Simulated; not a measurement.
**Mg on W(100): change of the work function**

Aim: the work function of W(100) at several coverages of Mg (hollow site), and the dipole that each adsorbate carries.

Main program and level: unnamed code; plane-wave DFT, LDA, built-in PAW.

## 1. Starting point

The cell holds 5 atoms: 5 W. Its edges and angles: a = 3.160 Å, b = 3.160 Å, c = 24.320 Å, α = 90.0°, β = 90.0°, γ = 90.0°. Vacuum lies along c.

## 2. The clean slab

The bare slab comes first, as the zero from which every change is counted. The two lowest layers are held at bulk places and the upper ones relax. The dipole correction removes the false field that a one-sided slab makes across the periodic vacuum, so each face gets a flat vacuum level of its own.

input.yaml reads:

```yaml
crystal:
  lattice:
    - [3.16, 0.0, 0.0]
    - [0.0, 3.16, 0.0]
    - [0.0, 0.0, 24.32]
  atoms:
    - { symbol: W, position: [0.0, 0.0, 0.3700657895] }
    - { symbol: W, position: [0.5, 0.5, 0.4350328947] }
    - { symbol: W, position: [0.0, 0.0, 0.5] }
    - { symbol: W, position: [0.5, 0.5, 0.5649671053] }
    - { symbol: W, position: [0.0, 0.0, 0.6299342105] }
kpoints:
  mp_grid: { grid: [10, 10, 1] }
hamiltonian:
  xc: lda
scf:
  occupations: { method: fermi_dirac, width: 0.1 }
  convergence: { dr2_threshold: 1.0e-08 }
efield:
  axis: 3
  dipole_correction: true
  ramp_position: 0.97
  ramp_width: 0.06
relax:
  f_tol: 0.02
  max_steps: 60
  constraints: [{ sites: [0, 1] }]
output:
  write_potential: true
  write_density: true
  volumetric_format: npy
```

On the command line:

```console
$ dft run input.yaml --threads 8 --pin off --max-ram 12288MiB --backend cpu --events-out ev --progress --plain --runs-dir out
```

Numbers of over 12 decimals in the logs are rounded to 6 here.

The program printed:

```text
Engine: dft, aarch64-unknown-linux-gnu
Pseudopotentials: kind: paw
Pseudopotential: W, paw, valence charge 14, recommended cutoff 420 eV (normal), W.paw
Functional definition: SPW92
  exchange = slater_x
  correlation = pw_c
Crystal: 5 atoms, lattice volume = 242.850 Å³
Basis set: ecut = 420 eV, 4785 PW (Γ)
Bands: 42, of which v1, the nominal top of the filled ones, is band 35 counted from 1 (34 counted from 0)
Symmetry: 8 space group operations
k-points: 21 of 100
Non-local potential: W, projectors of the file, l = 0: 3, l = 1: 2, l = 2: 2, l = 3: 1
PAW form: soft (Blöchl's): semilocal exchange-correlation on the pseudo side does not see the compensation charge
PAW frozen core: W, regenerated for the run's functional, and the local potential with it (the file was generated under x = pbe(κ = 0.804, μ = 0.219515), c = pbe(β = 0.066725))
PAW one-centre angular grid: W, 590 points (default); XC on 64 Gauss nodes
Initial density: superposition of atomic densities (neutral atoms: chi_scale 0, normalization atom), corrected by the library's trained network
Initial wavefunctions: pseudopotential atomic-orbital guess
Functional: x = slater, c = lda
SCF iter   1: F=—  HF=-50643.308578 eV  |F-HF|=—  |Δ(HF+E_count)|=         —  Δρ=7.09e-3  dr2=3.43e-1  ethr=1.77e-3  p=0.000 e·Å  D=6.81e-15 V/Å  ΔV_dip=-0.00 eV  dr2_dipole=3.92e-9  V_vac-E_F(+/−)=4.73/4.73 eV  ⟨swp⟩=8.6  Hψ=4227  notcnv=0
efield: sawtooth ramp at fractional position 0.9700 (set: `efield.ramp_position`, or a place that a band, a saddle search or an elastic batch's reference lends), width 0.0600; the density the first Hamiltonian is built on has a dipole p = 0.000 e·Å; the dipole correction subtracts the counter field D = 6.81e-15 V/Å, which shifts the + side's vacuum level by -0.00 eV against the − side's; the planar-averaged density in the ramp window peaks in size at 1.3e-5 e/Å³
preconditioner: auto → LDOS  [metal: Δε(μ)=0.014 eV  Ē_g=4.170 eV  σ=0.100 eV  W_gap=0.04  n_scr=44 (ndim 8)  ℏωp=13.1 eV  f_vac=0.578  D(μ)=6.77/eV (n_scr^D=52)  β→1.0]
SCF iter   2: F=—  HF=-50643.274457 eV  |F-HF|=—  |Δ(HF+E_count)|=   3.41e-2  Δρ=4.90e-3  dr2=1.22e-1  ethr=4.90e-4  p=-0.000 e·Å  D=-4.92e-6 V/Å  ΔV_dip=0.00 eV  dr2_dipole=4.70e-8  V_vac-E_F(+/−)=4.60/4.60 eV  ⟨swp⟩=2.4  Hψ=1526  notcnv=0
SCF iter   3: F=—  HF=-50643.261292 eV  |F-HF|=—  |Δ(HF+E_count)|=   1.32e-2  Δρ=1.48e-3  dr2=1.52e-2  ethr=1.74e-4  p=-0.000 e·Å  D=-1.91e-6 V/Å  ΔV_dip=0.00 eV  dr2_dipole=3.80e-9  V_vac-E_F(+/−)=4.59/4.59 eV  ⟨swp⟩=2.0  Hψ=1350  notcnv=0
SCF iter   4: F=—  HF=-50643.260518 eV  |F-HF|=—  |Δ(HF+E_count)|=   7.74e-4  Δρ=4.27e-4  dr2=8.23e-4  ethr=2.17e-5  p=-0.000 e·Å  D=-1.23e-6 V/Å  ΔV_dip=0.00 eV  dr2_dipole=5.25e-10  V_vac-E_F(+/−)=4.55/4.55 eV  ⟨swp⟩=2.2  Hψ=1160  notcnv=0
SCF iter   5: F=—  HF=-50643.260421 eV  |F-HF|=—  |Δ(HF+E_count)|=   9.64e-5  Δρ=1.54e-4  dr2=6.34e-5  ethr=1.18e-6  p=-0.000 e·Å  D=-8.60e-7 V/Å  ΔV_dip=0.00 eV  dr2_dipole=1.97e-10  V_vac-E_F(+/−)=4.54/4.54 eV  ⟨swp⟩=3.0  Hψ=1429  notcnv=0
SCF iter   6: F=—  HF=-50643.260461 eV  |F-HF|=—  |Δ(HF+E_count)|=   3.91e-5  Δρ=5.17e-5  dr2=1.10e-5  ethr=9.06e-8  p=-0.000 e·Å  D=-3.37e-7 V/Å  ΔV_dip=0.00 eV  dr2_dipole=5.25e-12  V_vac-E_F(+/−)=4.53/4.53 eV  ⟨swp⟩=2.7  Hψ=1616  notcnv=0
SCF iter   7: F=—  HF=-50643.260466 eV  |F-HF|=—  |Δ(HF+E_count)|=   5.41e-6  Δρ=1.33e-5  dr2=2.34e-7  ethr=1.57e-8  p=-0.000 e·Å  D=-1.60e-7 V/Å  ΔV_dip=0.00 eV  dr2_dipole=1.22e-13  V_vac-E_F(+/−)=4.53/4.53 eV  ⟨swp⟩=2.7  Hψ=1588  notcnv=0
SCF iter   8: F=—  HF=-50643.260747 eV  |F-HF|=—  |Δ(HF+E_count)|=   2.81e-4  Δρ=3.19e-6  dr2=2.01e-8  ethr=3.34e-10  p=-0.000 e·Å  D=-3.92e-8 V/Å  ΔV_dip=0.00 eV  dr2_dipole=8.76e-12  V_vac-E_F(+/−)=4.53/4.53 eV  ⟨swp⟩=3.2  Hψ=1909  notcnv=0
SCF iter   9: F=-50643.260747 eV  HF=-50643.260747 eV  |F-HF|=4.49e-9  |Δ(HF+E_count)|=   3.16e-8  Δρ=1.08e-6  dr2=2.32e-9  ethr=1.43e-11  p=-0.000 e·Å  D=-1.18e-8 V/Å  ΔV_dip=0.00 eV  dr2_dipole=1.88e-13  V_vac-E_F(+/−)=4.53/4.53 eV  ⟨swp⟩=11.1  Hψ=6768  notcnv=0
SCF 1 converged in 9 iterations: F = -50643.260747 eV  dr2 = 2.32e-9
  greatest PAW one-centre occupation: 1.000 electrons in one spin orbital (limit 2), on the W atom at site 1 (counted from 0), in its partial waves of l = 0
relax step   1: F+E_penalty+E_count = -50643.26074734 eV  Δ(F+E_penalty+E_count) = +0.000e0 eV  max|allowed force component| = 2.201e0 eV/Å  Δτ_max = 0.0000 Å  (9 SCF iters, accepted)
Initial density: handed on by an earlier stage of this run
Initial wavefunctions: those handed on with the density
iter 1 solved again at ethr=2.56e-3 eV; its pass at ethr=3.10e-3 eV (dr2=1.79e0 eV) is discarded
SCF iter   1: F=—  HF=-50643.566068 eV  |F-HF|=—  |Δ(HF+E_count)|=         —  Δρ=1.07e-2  dr2=1.94e0  ethr=2.56e-3  p=-0.000 e·Å  D=-2.53e-7 V/Å  ΔV_dip=0.00 eV  dr2_dipole=4.57e-1  V_vac-E_F(+/−)=4.56/4.56 eV  ⟨swp⟩=1.3  Hψ=3576  notcnv=0
efield: sawtooth ramp at fractional position 0.9700 (set: `efield.ramp_position`, or a place that a band, a saddle search or an elastic batch's reference lends), width 0.0600; the density the first Hamiltonian is built on has a dipole p = -0.000 e·Å; the dipole correction subtracts the counter field D = -2.53e-7 V/Å, which shifts the + side's vacuum level by +0.00 eV against the − side's; the planar-averaged density in the ramp window peaks in size at 1.1e-6 e/Å³
preconditioner: auto → LDOS  [metal: Δε(μ)=0.013 eV  Ē_g=4.335 eV  σ=0.100 eV  W_gap=0.03  n_scr=44 (ndim 8)  ℏωp=13.1 eV  f_vac=0.587  D(μ)=5.66/eV (n_scr^D=26)  β→1.0]
SCF iter   2: F=—  HF=-50643.507496 eV  |F-HF|=—  |Δ(HF+E_count)|=   5.86e-2  Δρ=5.46e-3  dr2=3.71e-1  ethr=2.56e-3  p=0.011 e·Å  D=8.04e-3 V/Å  ΔV_dip=-0.20 eV  dr2_dipole=8.32e-3  V_vac-E_F(+/−)=4.33/4.52 eV  ⟨swp⟩=2.4  Hψ=1419  notcnv=0
SCF iter   3: F=—  HF=-50643.471469 eV  |F-HF|=—  |Δ(HF+E_count)|=   3.60e-2  Δρ=1.79e-3  dr2=4.52e-2  ethr=5.31e-4  p=0.004 e·Å  D=2.94e-3 V/Å  ΔV_dip=-0.07 eV  dr2_dipole=2.55e-3  V_vac-E_F(+/−)=4.46/4.53 eV  ⟨swp⟩=2.3  Hψ=1481  notcnv=0
SCF iter   4: F=—  HF=-50643.466916 eV  |F-HF|=—  |Δ(HF+E_count)|=   4.55e-3  Δρ=3.45e-4  dr2=1.96e-3  ethr=6.46e-5  p=0.005 e·Å  D=3.88e-3 V/Å  ΔV_dip=-0.09 eV  dr2_dipole=6.67e-4  V_vac-E_F(+/−)=4.44/4.53 eV  ⟨swp⟩=2.4  Hψ=1256  notcnv=0
SCF iter   5: F=—  HF=-50643.466738 eV  |F-HF|=—  |Δ(HF+E_count)|=   1.78e-4  Δρ=1.19e-4  dr2=9.70e-5  ethr=2.80e-6  p=0.005 e·Å  D=4.05e-3 V/Å  ΔV_dip=-0.10 eV  dr2_dipole=1.35e-8  V_vac-E_F(+/−)=4.43/4.53 eV  ⟨swp⟩=2.5  Hψ=1362  notcnv=0
[...]
SCF iter   4: F=—  HF=-50643.504686 eV  |F-HF|=—  |Δ(HF+E_count)|=   1.05e-2  Δρ=5.19e-4  dr2=1.64e-3  ethr=1.23e-4  p=0.010 e·Å  D=7.44e-3 V/Å  ΔV_dip=-0.18 eV  dr2_dipole=2.77e-5  V_vac-E_F(+/−)=4.37/4.55 eV  ⟨swp⟩=2.2  Hψ=1339  notcnv=0
SCF iter   5: F=—  HF=-50643.504521 eV  |F-HF|=—  |Δ(HF+E_count)|=   1.64e-4  Δρ=1.55e-4  dr2=1.28e-4  ethr=2.34e-6  p=0.009 e·Å  D=6.52e-3 V/Å  ΔV_dip=-0.16 eV  dr2_dipole=3.75e-6  V_vac-E_F(+/−)=4.39/4.55 eV  ⟨swp⟩=2.9  Hψ=1556  notcnv=0
SCF iter   6: F=—  HF=-50643.504522 eV  |F-HF|=—  |Δ(HF+E_count)|=   1.09e-6  Δρ=4.94e-5  dr2=1.55e-5  ethr=1.83e-7  p=0.008 e·Å  D=5.83e-3 V/Å  ΔV_dip=-0.14 eV  dr2_dipole=1.95e-8  V_vac-E_F(+/−)=4.40/4.55 eV  ⟨swp⟩=2.3  Hψ=1246  notcnv=0
SCF iter   7: F=—  HF=-50643.504515 eV  |F-HF|=—  |Δ(HF+E_count)|=   7.84e-6  Δρ=1.75e-5  dr2=1.91e-6  ethr=2.22e-8  p=0.007 e·Å  D=5.49e-3 V/Å  ΔV_dip=-0.13 eV  dr2_dipole=9.61e-8  V_vac-E_F(+/−)=4.41/4.54 eV  ⟨swp⟩=2.7  Hψ=1524  notcnv=0
SCF iter   8: F=—  HF=-50643.504808 eV  |F-HF|=—  |Δ(HF+E_count)|=   2.93e-4  Δρ=5.67e-6  dr2=3.13e-7  ethr=2.73e-9  p=0.007 e·Å  D=5.32e-3 V/Å  ΔV_dip=-0.13 eV  dr2_dipole=2.22e-8  V_vac-E_F(+/−)=4.41/4.54 eV  ⟨swp⟩=2.2  Hψ=1246  notcnv=0
SCF iter   9: F=—  HF=-50643.504808 eV  |F-HF|=—  |Δ(HF+E_count)|=   1.03e-7  Δρ=1.32e-6  dr2=1.07e-8  ethr=4.48e-10  p=0.007 e·Å  D=5.29e-3 V/Å  ΔV_dip=-0.13 eV  dr2_dipole=2.63e-11  V_vac-E_F(+/−)=4.42/4.54 eV  ⟨swp⟩=2.3  Hψ=1239  notcnv=0
SCF iter  10: F=-50643.504808 eV  HF=-50643.504808 eV  |F-HF|=5.17e-10  |Δ(HF+E_count)|=   5.61e-9  Δρ=4.45e-7  dr2=8.96e-10  ethr=1.43e-11  p=0.007 e·Å  D=5.28e-3 V/Å  ΔV_dip=-0.13 eV  dr2_dipole=2.07e-11  V_vac-E_F(+/−)=4.42/4.54 eV  ⟨swp⟩=11.4  Hψ=6697  notcnv=0
SCF 3 converged in 10 iterations: F = -50643.504808 eV  dr2 = 8.96e-10
  greatest PAW one-centre occupation: 1.000 electrons in one spin orbital (limit 2), on the W atom at site 0 (counted from 0), in its partial waves of l = 0
relax step   3: F+E_penalty+E_count = -50643.50480778 eV  Δ(F+E_penalty+E_count) = -3.777e-2 eV  max|allowed force component| = 6.617e-1 eV/Å  Δτ_max = 0.1946 Å  (10 SCF iters, accepted)
[...]
relax step   4: F+E_penalty+E_count = -50643.53893259 eV  Δ(F+E_penalty+E_count) = -3.412e-2 eV  max|allowed force component| = 3.298e-2 eV/Å  Δτ_max = 0.0838 Å  (9 SCF iters, accepted)
SCF iter   1: F=—  HF=-50643.538689 eV  |F-HF|=—  |Δ(HF+E_count)|=         —  Δρ=8.47e-5  dr2=8.67e-5  ethr=2.37e-6  p=0.007 e·Å  D=5.00e-3 V/Å  ΔV_dip=-0.12 eV  dr2_dipole=2.06e-5  V_vac-E_F(+/−)=4.42/4.54 eV  ⟨swp⟩=1.7  Hψ=1268  notcnv=0
efield: sawtooth ramp at fractional position 0.9700 (set: `efield.ramp_position`, or a place that a band, a saddle search or an elastic batch's reference lends), width 0.0600; the density the first Hamiltonian is built on has a dipole p = 0.007 e·Å; the dipole correction subtracts the counter field D = 5.00e-3 V/Å, which shifts the + side's vacuum level by -0.12 eV against the − side's; the planar-averaged density in the ramp window peaks in size at 1.9e-6 e/Å³
preconditioner: auto → LDOS  [metal: Δε(μ)=0.044 eV  Ē_g=4.338 eV  σ=0.100 eV  W_gap=0.11  n_scr=44 (ndim 8)  ℏωp=13.1 eV  f_vac=0.588  D(μ)=5.94/eV (n_scr^D=36)  β→1.0]
SCF iter   2: F=—  HF=-50643.538686 eV  |F-HF|=—  |Δ(HF+E_count)|=   3.71e-6  Δρ=5.53e-5  dr2=2.77e-5  ethr=1.24e-7  p=0.007 e·Å  D=5.01e-3 V/Å  ΔV_dip=-0.12 eV  dr2_dipole=7.99e-8  V_vac-E_F(+/−)=4.42/4.54 eV  ⟨swp⟩=2.0  Hψ=1350  notcnv=0
SCF iter   3: F=—  HF=-50643.538683 eV  |F-HF|=—  |Δ(HF+E_count)|=   2.62e-6  Δρ=1.88e-5  dr2=3.53e-6  ethr=3.96e-8  p=0.007 e·Å  D=5.01e-3 V/Å  ΔV_dip=-0.12 eV  dr2_dipole=3.64e-7  V_vac-E_F(+/−)=4.42/4.54 eV  ⟨swp⟩=2.8  Hψ=1512  notcnv=0
SCF iter   4: F=—  HF=-50643.538967 eV  |F-HF|=—  |Δ(HF+E_count)|=   2.84e-4  Δρ=3.56e-6  dr2=1.28e-7  ethr=5.05e-9  p=0.007 e·Å  D=5.01e-3 V/Å  ΔV_dip=-0.12 eV  dr2_dipole=1.22e-8  V_vac-E_F(+/−)=4.42/4.54 eV  ⟨swp⟩=2.5  Hψ=1216  notcnv=0
SCF iter   5: F=-50643.538967 eV  HF=-50643.538967 eV  |F-HF|=3.42e-10  |Δ(HF+E_count)|=   4.35e-9  Δρ=6.29e-7  dr2=1.51e-9  ethr=1.43e-11  p=0.007 e·Å  D=5.01e-3 V/Å  ΔV_dip=-0.12 eV  dr2_dipole=3.23e-12  V_vac-E_F(+/−)=4.42/4.54 eV  ⟨swp⟩=10.0  Hψ=7285  notcnv=0
SCF 5 converged in 5 iterations: F = -50643.538967 eV  dr2 = 1.51e-9
relax step   5: F+E_penalty+E_count = -50643.53896706 eV  Δ(F+E_penalty+E_count) = -3.447e-5 eV  max|allowed force component| = 1.125e-2 eV/Å  Δτ_max = 0.0011 Å  (5 SCF iters, accepted)
NSCF: frozen V_eff on 21 k-points
the band table was solved once a step of the walk had ended and its energy, with any forces and stress, was formed, with the checks that follow a solve (4259 applications of the Hamiltonian). They found nothing against the state; the energy, forces and stress were not computed again (output.eigenvalues in the input reference)
WARN: The output density's exchange-correlation potential varies sharply where the density is thin. Do not read a vacuum level from v_tot or v_xc, or from such a field of the output density. On a cell that repeats whose density bears no net charge and no dipole along the vacuum's axis use v_es (v_loc + v_h of the components); under efield.dipole_correction with no amplitude use v_es + v_field, which holds any externa [...]
SCF converged after 5 iterations
Free energy (F): -50643.538967 eV
Harris-Foulkes:  -50643.538967 eV  (|F-HF|=3.42e-10)
Internal energy: -50643.348594 eV  (E = F + TS)
E sigma→0 (E₀):  -50643.443780 eV
Entropy (-TS):   -0.190374 eV (-38.075 meV/atom)
Fermi energy:    4.300192 eV
Dipole field:    D = 0.005012 V/Å  (p = 0.006726 e·Å, saw-weighted, corrected)
Work function:   Φ+ = 4.4211 eV   Φ− = 4.5430 eV
Levels:          The Fermi level and band energies are counted from a zero that moves with the ramp; work functions are not
--- Per-component energies (eV) ---
  E_band       = -1667.546207
  E_kinetic    = 2245.830493
  E_local      = -88058.617862  (includes V_loc(G=0)·N_el)
  E_nonlocal   = 37.886062
  E_hartree    = 42972.754232
  E_xc         = -1318.829705
  E_vxc        = -1186.571459  (∫ρ·V_xc dr)
  E_paw        = -41549.085713  (= ΣΔE_a)
  E_vpaw       = -651.607445  (= ΣTr[D̂ρ^β])
  E_aug_tail   = -0.000306  (compensation charges beyond the density's cutoff)
  E_efield     = 0.000017  (sawtooth field / dipole correction)
  E_vefield    = 0.024269  (∫n·V_field dr)
  E_ewald      = 35025.298423
  E_core_change = 1.415765  (= ΣΔE_core)
  E_smearing   = -0.190374  (= −TS)
  E_closure    = 0.000000  (closes the sum)
  Σ components = -50643.538967   (vs F -50643.538967, Δ=0.00e0)
--- Forces (eV/Å), atoms counted from 1 ---
  atom   1  W      0.00000000     0.00000000     1.81807008
  atom   2  W     -0.00000000     0.00000000    -1.81290874
  atom   3  W     -0.00000000    -0.00000000    -0.01124762
  atom   4  W      0.00000000    -0.00000000     0.00660035
  atom   5  W     -0.00000000    -0.00000000    -0.00051291
  max |Σ_I F_I| component: 1.16e-6 eV/Å
--- Band table (eV; the first three rows and the last of 21) ---
  k-point 0: bands = [... 31 lower, 3.6081, 3.6081, 3.9593, 4.0981, 4.1874, 4.3145, 4.3452, 4.3452, ... 3 higher]
  k-point 1: bands = [... 31 lower, 3.6014, 3.6406, 3.7816, 3.9321, 4.1372, 4.4855, 4.9378, 5.0378, ... 3 higher]
  k-point 2: bands = [... 31 lower, 3.2406, 3.3951, 3.6389, 3.6693, 4.6484, 5.0431, 5.0812, 5.3498, ... 3 higher]
  k-point 20: bands = [... 31 lower, 3.3343, 3.3343, 5.9791, 6.0791, 6.0791, 6.1817, 6.6621, 6.7547, ... 3 higher]
--- Relaxed structure (5 steps of the walk, 5 accepted, 0 SCFs on fresh bases) ---
  F+E_penalty+E_count = -50643.53896706 eV   max|allowed force component| = 1.125e-2 eV/Å
  atoms:
    - { symbol: W, position: [0.0, 0.0, 0.3700657895] }
    - { symbol: W, position: [0.500000, 0.500000, 0.435033] }
    - { symbol: W, position: [-3.8856186226872315e-18, 0, 0.497401] }
    - { symbol: W, position: [0.500000, 0.500000, 0.563728] }
    - { symbol: W, position: [-1.5500015180063525e-17, 0, 0.619568] }
```

Wall time 13 s (8 threads of Arm Neoverse V2, shared host); peak memory 0.73 GiB; 96 s of CPU time.

Step by step:

```
step  energy less that of the first step (eV)  largest force component (eV/Å)
   1                                   0.0000                          2.2013
   2                                  -0.2063                          1.1569
   3                                  -0.2441                          0.6617
   4                                  -0.2782                          0.0330
   5                                  -0.2782                          0.0112
```

The run keeps the 8 symmetry operations that it works with, so distortions that break them were not tested.

The atoms that moved most (Å):

```
atom     dx     dy      dz  length
  W5  0.000  0.000  -0.252   0.252
  W3  0.000  0.000  -0.063   0.063
  W4  0.000  0.000  -0.030   0.030
```

Final coordinates:

```xyz
5
Lattice="3.1600 0.0000 0.0000 0.0000 3.1600 0.0000 0.0000 0.0000 24.3200" Properties=species:S:1:pos:R:3
W     0.0000    0.0000    9.0000
W     1.5800    1.5800   10.5800
W     0.0000    0.0000   12.0968
W     1.5800    1.5800   13.7099
W     0.0000    0.0000   15.0679
```

Numbers from this step:

- energy at zero smearing: -50643.4438 eV
- work function, upper face: 4.421 eV
- work function, lower face: 4.543 eV
- dipole along the normal: 0.006726 e·Å
- step between the vacuum levels: -0.1219 eV

Running mean over 1.58 Å of the planar mean; the ramp of the sawtooth is left out. Table of electron's electrostatic potential energy less the Fermi level by z:

```
z (Å)  electron's electrostatic potential energy less the Fermi level (eV)
    3                                                                 4.54
    4                                                                 4.54
    5                                                                 4.53
    6                                                                 4.46
    7                                                                 3.72
    8                                                                -2.29
    9                                                                -11.1
   10                                                                -12.1
   11                                                                -13.0
   12                                                                -12.7
   13                                                                -12.2
   14                                                                -14.0
   15                                                                -12.6
   16                                                                -3.05
   17                                                                 3.50
   18                                                                 4.32
   19                                                                 4.41
   20                                                                 4.42
   21                                                                 4.42
```

The relaxation took 5 steps and lowered the energy by 0.28 eV; the largest force on the free atoms ends at 0.011 eV/Å.

The work function of the upper face is 4.42 eV.

(Part 1 of 5 ends here.)

[Logs are printed without paths, hosts, clocks, repeated set-up lines and the standing remarks that a program may print on its own settings, such as how far it seeks lower states.]

[Hosts, paths, dates, database ids (printed as entryN), source tags and the programs' standing remarks are cut or masked in the printed files.]

[Maps of the electrostatic potential energy from the program leave out the sawtooth potential of an applied field or a dipole correction, so their vacuum need not be flat; planar profiles and work functions include it.]
